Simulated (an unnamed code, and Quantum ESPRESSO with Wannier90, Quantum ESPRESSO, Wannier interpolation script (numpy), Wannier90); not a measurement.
# Do two codes agree on the Hall response of 2H MnS2 monolayer?

Aim: run one cell of 2H MnS2 monolayer through two programs and see how far the Hall conductivities agree, and at what cost.

Program: unnamed code, and Quantum ESPRESSO with Wannier90. Level of theory: PBE, plane waves, spinors with spin–orbit coupling; Wannier interpolation. Results are calculated unless marked as measured.

## 1. Set-up

The cell holds 3 atoms: 1 Mn and 2 S. Its edges and angles: a = 3.109 Å, b = 3.109 Å, c = 16.160 Å, α = 90.0°, β = 90.0°, γ = 120.0°. own sheet built from covalent radii, 13 A of vacuum; start for a relaxation. Vacuum lies along c.

Coordinates:

```cif
data_structure
_symmetry_space_group_name_H-M 'P 1'
_symmetry_Int_Tables_number 1
_cell_length_a 3.1086
_cell_length_b 3.1086
_cell_length_c 16.1600
_cell_angle_alpha 90.000
_cell_angle_beta 90.000
_cell_angle_gamma 120.000
_cell_volume 135.24
loop_
_atom_site_label
_atom_site_type_symbol
_atom_site_fract_x
_atom_site_fract_y
_atom_site_fract_z
_atom_site_occupancy
Mn1 Mn 0.00000 0.00000 0.50000 1
S2 S 0.33333 0.66667 0.59778 1
S3 S 0.33333 0.66667 0.40222 1
```

 

## 2. Coarse relaxation

The built sheet is only a guess, so atoms and in-plane cell are relaxed first, cheaply: no spin–orbit coupling and a coarse mesh. The height of the cell is held.

Input file input.yaml:

```yaml
crystal:
  lattice:
    - [3.10856, 0.0, 0.0]
    - [-1.55428, 2.692092, 0.0]
    - [0.0, 0.0, 16.16]
  atoms:
    - { symbol: Mn, position: [0.0, 0.0, 0.5], spin: 4.0 }
    - { symbol: S, position: [0.33333333, 0.66666667, 0.59777989] }
    - { symbol: S, position: [0.33333333, 0.66666667, 0.40222011] }
magnetization:
  spin_polarized: true
kpoints:
  mp_grid: { grid: [6, 6, 1] }
scf:
  occupations: { method: fermi_dirac, width: 0.05 }
  max_iter: 100
  lower_state_search: "off"
hamiltonian:
  xc: pbe
  pseudopotentials: { kind: paw, paw: { folder: soft_1 } }
relax:
  adjacent_minimum: "off"
  f_tol: 0.05
  max_steps: 40
  cell: { fix: [c, alpha, beta] }
```

The run is started by

```sh
$ dft run input.yaml --threads 4 --pin off --max-ram 10240MiB --backend cpu --events-out ev --progress --plain --runs-dir out
```

Numbers of over 12 decimals in the logs are rounded to 6 here.

What it wrote:

```text
Engine: dft, aarch64-unknown-linux-gnu
Pseudopotentials: kind: paw
Pseudopotential: Mn, paw, valence charge 15, recommended cutoff 420 eV (normal), soft_1/Mn.paw
Pseudopotential: S, paw, valence charge 6, recommended cutoff 420 eV (normal), soft_1/S.paw
Functional definition: PBE
  parameter kappa = 0.804
  parameter beta = 0.066725
[...]
cell:  # Å, volume = 132.8463 Å³
    - [3.080979, 0, 0]
    - [-1.540489, 2.668206, 0]
    - [0, 0, 16.16]
  atoms:
    - { symbol: Mn, position: [3.7007434429898756e-17, 3.2895496857430816e-17, 0.500000] }
    - { symbol: S, position: [0.333333, 0.666667, 0.588103] }
    - { symbol: S, position: [0.333333, 0.666667, 0.411897] }
[key lines of the parts left out:]
SCF converged after 9 iterations
Magnetization: 1.0001 μB (14.0001 up, 12.9999 down)
Free energy (F): -5704.327610 eV
Fermi energy:    0.313613 eV
P = ⅓ Tr σ = -0.0157 GPa (-0.157 kbar)
```

Run time: 6.3 s. Hardware: 4 threads of Arm Neoverse V1, shared host; peak memory 0.33 GiB; 23 s of CPU time.

Relaxation path:

```
step  energy less that of the first step (eV)  largest force component (eV/Å)  pressure (GPa)  volume (Å³)
   1                                   0.0000                          1.9720           -4.54       135.24
   2                                  -0.3373                          0.3445           -1.54       137.97
   3                                  -0.3669                          0.1156            0.23       132.92
   4                                  -0.3678                          0.0167           -0.03       132.85
  5*                                  -0.3670                          0.0161           -0.02       132.85
```

Relaxation steps marked * repeat the geometry before them on a plane-wave basis chosen anew for their cell, so energy and pressure can jump there.

The run keeps the 12 symmetry operations that it works with, so distortions that break them were not tested.

```
cell as run  before  after  change
      a (Å)   3.109  3.081  -0.9 %
      b (Å)   3.109  3.081  -0.9 %
```

The atoms that moved most (Å, along periodic axes as changes of fractional coordinates times the final cell, across vacuum about the mean position):

```
atom     dx     dy      dz  length
  S3  0.000  0.000   0.156   0.156
  S2  0.000  0.000  -0.156   0.156
```

The relaxed structure:

```xyz
3
Lattice="3.0810 0.0000 0.0000 -1.5405 2.6682 0.0000 0.0000 0.0000 16.1600" Properties=species:S:1:pos:R:3
Mn    0.0000    0.0000    8.0800
S     0.0000    1.7788    9.5037
S     0.0000    1.7788    6.6563
```

## 3. Relaxation

A finer mesh and a tighter force limit finish the relaxation; a new start also renews the basis for the changed cell.

input.yaml, the sections that differ from step 2:

```yaml
crystal:
  lattice:
    - [3.0809786497, 0.0, 0.0]
    - [-1.5404893249, 2.6682057792, 0.0]
    - [0.0, 0.0, 16.16]
  atoms:
    - { symbol: Mn, position: [0.0, 0.0, 0.5], spin: 4.0 }
    - { symbol: S, position: [0.3333333333, 0.6666666667, 0.5881029667] }
    - { symbol: S, position: [0.3333333333, 0.6666666667, 0.4118970333] }
kpoints:
  mp_grid: { grid: [9, 9, 1] }
relax:
  adjacent_minimum: "off"
  f_tol: 0.01
  max_steps: 60
  cell: { fix: [c, alpha, beta] }
# magnetization, scf, hamiltonian: as in step 2
```

What it wrote:

```text
[...]
Crystal: 3 atoms, lattice volume = 132.846 Å³
Basis set: ecut = 420 eV, 2563 PW (Γ), exchange–correlation on 48×48×240 points (8 copies of the dense FFT grid, shifted against one another)
Bands: 20, of which v1, the nominal top of the filled ones, is band 14 counted from 1 (13 counted from 0)
Symmetry: 12 space group operations
[...]
--- Relaxed structure (2 steps of the walk, 2 accepted, 1 SCFs on fresh bases) ---
[...]
cell:  # Å, volume = 133.0347 Å³
    - [3.083163, 2.8888029783659073e-11, 0.0]
    - [-1.541581, 2.670097, 0.0]
    - [0.0, 0.0, 16.16]
  atoms:
    - { symbol: Mn, position: [0.0, -2.878355989888597e-17, 0.500000] }
    - { symbol: S, position: [0.333333, 0.666667, 0.587909] }
    - { symbol: S, position: [0.333333, 0.666667, 0.412091] }
[key lines of the parts left out:]
SCF converged after 9 iterations
Magnetization: 1.0003 μB (14.0001 up, 12.9999 down)
Free energy (F): -5704.345149 eV
Fermi energy:    0.278304 eV
P = ⅓ Tr σ = -0.0252 GPa (-0.252 kbar)
```

The job ended after 5.9 s (4 threads; peak memory 0.36 GiB; 22 s of CPU time).

Little changed from the start: no atom moved by 0.005 Å and no cell edge by 0.1 %.

The relaxations use PAW potentials, the runs below norm-conserving ones.

## 4. Self-consistent run, the unnamed code

Anomalous and spin Hall currents need spin–orbit coupling here, so the states are spinors from the start. The run fixes the density and the energy scale for the windows of the Wannier step. With the coupling on, the direction of the moments lowers the symmetry and decides which components may be finite. A path through the zone is solved too, as a test for the model.

Starting order: parallel moments, majority spin along (0.00, 0.00, 1.00).

Input file input.yaml:

```yaml
crystal:
  lattice:
    - [3.0831626029, 0.0, 0.0]
    - [-1.5415813015, 2.6700971381, 0.0]
    - [0.0, 0.0, 16.16]
  atoms:
    - { symbol: Mn, position: [0.0, 0.0, 0.5], spin: 4.0, spin_axis: [0.0, 0.0, 1.0] }
    - { symbol: S, position: [0.3333333333, 0.6666666667, 0.5879092054] }
    - { symbol: S, position: [0.3333333333, 0.6666666667, 0.4120907946] }
kpoints:
  mp_grid: { grid: [8, 8, 1] }
  band_path:
    path:
      - [0.0, 0.0, 0.0]
      - [0.5, 0.0, 0.0]
      - [0.3333333333, 0.3333333333, 0.0]
      - [0.0, 0.0, 0.0]
    npoints: 15
scf:
  occupations: { method: fermi_dirac, width: 0.05 }
  n_extra_bands: 11
  max_iter: 120
  lower_state_search: "off"
hamiltonian:
  xc: pbe
  pseudopotentials: { kind: nc_fr }
magnetization:
  noncollinear: true
  spin_orbit: true
basis:
  ecutwfc: 1040.0
output:
  write_bands: true
  eigenvalues: true
checkpoint:
  write: ck
```

What it wrote:

```text
Warning: basis.ecutwfc = 1040 eV is below the records' recommended 1306.14654 eV, and the density's cutoff is lower with it unless basis.ecutrho_ratio is high enough to keep the records' density cutoff: compare with a run at a higher cutoff
[...]
Crystal: 3 atoms, lattice volume = 133.035 Å³
Basis set: ecut = 1040 eV, 10099 PW (Γ)
[...]
k-point 0: bands = [... 23 lower, -1.5447, -1.1009, 0.0933, 2.0119, 2.0878, 2.1239, 2.1525, 2.1841, ... 7 higher]
  k-point 1: bands = [... 23 lower, -1.3551, -1.1914, -0.0193, 1.3568, 1.4406, 1.7477, 1.7692, 1.9749, ... 7 higher]
  k-point 2: bands = [... 23 lower, -1.5147, -1.4712, -0.4754, 0.4373, 0.9565, 1.2215, 1.4598, 1.5954, ... 7 higher]
  k-point 14: bands = [... 23 lower, -1.8268, -1.3534, -0.6152, -0.1680, 0.6567, 0.8756, 1.2396, 1.6918, ... 7 higher]
[key lines of the parts left out:]
SCF converged after 26 iterations
Magnetization: |M| = 1.0012 μB,  M = (+0.0000, -0.0000, +1.0012) μB
Free energy (F): -3565.302881 eV
Fermi energy:    0.273697 eV
```

The job ended after 84 s (4 threads; peak memory 1.7 GiB).

This step gave:

| Quantity | Value |
| --- | --- |
| Fermi energy | 0.2737 eV |
| magnetization | 1.001 μB |

The largest moment ends at 1.1 μB, far under the largest typed one.

The cutoff lies under the one recommended for these potentials, to save time; total energies need not be converged at it.

## 5. Topological invariants

The run restarts from the converged density, follows the filled states over planes of the zone, and reads parities where the symmetry of the state allows it.

input.yaml, the sections that differ from step 4:

```yaml
kpoints:
  mp_grid: { grid: [8, 8, 1] }
checkpoint:
  read: ck
output:
  topological_invariants: true
# crystal, scf, hamiltonian, magnetization, basis: as in step 4
```

What it wrote:

```text
[...]
Crystal: 3 atoms, lattice volume = 133.035 Å³
Basis set: ecut = 1040 eV, 10099 PW (Γ)
Bands: 38, of which v1, the nominal top of the filled ones, is band 27 counted from 1 (26 counted from 0)
Symmetry: 6 space group operations + 6 with time reversal
[...]
k-points: 15 of 64 (time reversal used)
[...]
smallest direct gap kept (no minimum is searched for): 0.0020 eV, known to 7.1e-3 eV, at k = (0.1641, 0.1641, 0.0000) in reciprocal vectors
  plane       C
  k3 = 0      –   in a cell that reaches it, or an image of one, bands 27 and 28 are not found separated: smallest gap kept 0.0020 eV, known to 7.1e-3 eV, at k = (0.1641, 0.1641, 0.0000) in reciprocal vectors
[key lines of the parts left out:]
Converged-ψ floor refinement (derivative, response, wavefunction or occupation consumer): ⟨swp⟩=10.9  Hψ=2902  notcnv=0
SCF converged after 3 iterations
Magnetization: |M| = 1.0012 μB,  M = (-0.0000, -0.0000, +1.0012) μB
Free energy (F): -3565.302881 eV
Fermi energy:    0.273661 eV
```

The job ended after 93 s (4 threads; peak memory 1.6 GiB; 5.9 min of CPU time).

Planes of the zone:

```
normal   place                         result
    b3  centre  bands touch or are unresolved
```

The lowest 27 bands and the next ones touch, or come too close for this mesh to tell, so no index of the whole zone is read.

## 6. Overlaps and projections

The dense sums are done on a tight-binding model made from this coarse mesh. The frozen window covers the Fermi energy, where the model has to be best; the outer window reaches high to give the trial orbitals states to project on.

Trial orbitals: Mn 4s, Mn 3d, S 3s and S 3p (28 spinor functions). The windows are counted from the Fermi energy of the run before: outer to 11.5 eV above it, frozen to 3.0 eV.

input.yaml, the sections that differ from step 5:

```yaml
checkpoint:
  read: ck
  post_process_only: true
output:
  wannier:
    kmesh: [5, 5, 1]
    projections:
      - { species: Mn, l: s, shell: 4 }
      - { species: Mn, l: d, shell: 3 }
      - { species: S, l: s, shell: 3 }
      - { species: S, l: p, shell: 3 }
    seedname: w
    disentanglement:
      window: [-15.31, 11.77]
      frozen_window: [-15.31, 3.27]
      conv_tol: 1.0e-07
      mix: 1.0
    minimise: true
    stability_check: false
    conv_tol: 1.0e-05
    max_iter: 1500
    write_tb: true
    ahc: { kmesh: [20, 20, 1], sigma_tolerance_s_per_cm: 25.0 }
# crystal, kpoints, scf, hamiltonian, magnetization, basis: as in step 5
```

What it wrote:

```text
[...]
Crystal: 3 atoms, lattice volume = 133.035 Å³
Basis set: ecut = 1040 eV, 10099 PW (Γ)
Bands: 38, of which v1, the nominal top of the filled ones, is band 27 counted from 1 (26 counted from 0)
Symmetry: 6 space group operations + 6 with time reversal
[...]
k-points: 15 of 64 (time reversal used)
Projection manifold: j_resolved (fully-relativistic pseudo-atomic orbitals)
[...]
WARN: <dir> 34 periodic images of 34 elements of H(R) lie 4.88e-4 to 1.95e-3 Å beyond their element's nearest image, near the 9.77e-4 Å window within which an element is shared among its images; whether they share it moves the interpolated H(k) by 3.4e-2 eV (Frobenius norm, root mean square over the Brillouin zone); at the model's own mesh points H(k) does not change
[key lines of the parts left out:]
Magnetization: |M| = 1.0012 μB,  M = (-0.0000, +0.0000, +1.0012) μB
Free energy (F): -3565.302881 eV
Fermi energy:    0.273697 eV
```

It took 63 s on 4 threads; peak memory 1.3 GiB; 4.1 min of CPU time.

Numbers from this step:

* gauge-invariant spread: 25.56 Å²
* total spread: 30.42 Å²
* line searches of the spread: 433
* subspace iterations: 74

The run warns that some states missed the solver's threshold; the test on the path below shows whether that reached the model.

[end of part 1 of 3]

[Logs and program files are shortened in this print: banners, set-up blocks, solver, clock and traceback lines can be left out without a mark of their own.]

[Logs are printed without paths, hosts, clocks, repeated set-up lines and the standing remarks that a program may print on its own settings, such as how far it seeks lower states.]

[Hosts, paths, dates, database ids (printed as entryN), source tags and the programs' standing remarks are cut or masked in the printed files.]

[Where a cell is said to come from a database of computed structures, the database is the Materials Project.]

[Lattice constants of own cells that a recipe calls measured were typed without a cited source.]

[This study's Quantum ESPRESSO runs used version 7.5.]
